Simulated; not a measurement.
## Twisted graphene bilayer, 46.83° (76 atoms): a reference run and its variants

The cell holds 76 atoms: 76 C. Its edges and angles: a = 10.723 Å, b = 10.723 Å, c = 15.530 Å, α = 90.0°, β = 90.0°, γ = 120.0°. It derives from C (graphene). Graphene (a = 2.46 Å) under graphene (a = 2.46 Å), bilayer, commensurate cell of 19 unit cells a layer, twist 46.83 deg; facing planes 3.53 Å apart as built; 12 Å of vacuum; minimised with a classical potential. Regions: layer 1, 38 atoms (38 C); layer 2, 38 atoms (38 C). Vacuum lies along c.

Geometry: as built.

Reference run: Kohn-Sham DFT, PBE+D4, PAW (set soft_2), plane waves, cutoff 420 eV, k-mesh 2×2×1, gaussian smearing of 0.05 eV.

* r.m.s. force component: 0.00748 eV/Å
* SCF cycles: 8
* time: 25 s on 4 threads of Arm Neoverse V2, shared host

Variants, in no order:
A. functional revPBE+D4
B. support functions low
C. functional PBEsol+D4

Q: Order the variants from the smallest to the largest r.m.s. change of the forces.

C, B, A.

```tsv
variant	Δ force, r.m.s. (meV/Å)	share of r.m.s. force (%)
C. functional PBEsol+D4	0.449	-
B. support functions low	2.02	-
A. functional revPBE+D4	22.6	-
```

[Logs are printed without paths, hosts, clocks, repeated set-up lines and the standing remarks that a program may print on its own settings, such as how far it seeks lower states.]

[Hosts, paths, dates, database ids (printed as entryN), source tags and the programs' standing remarks are cut or masked in the printed files.]
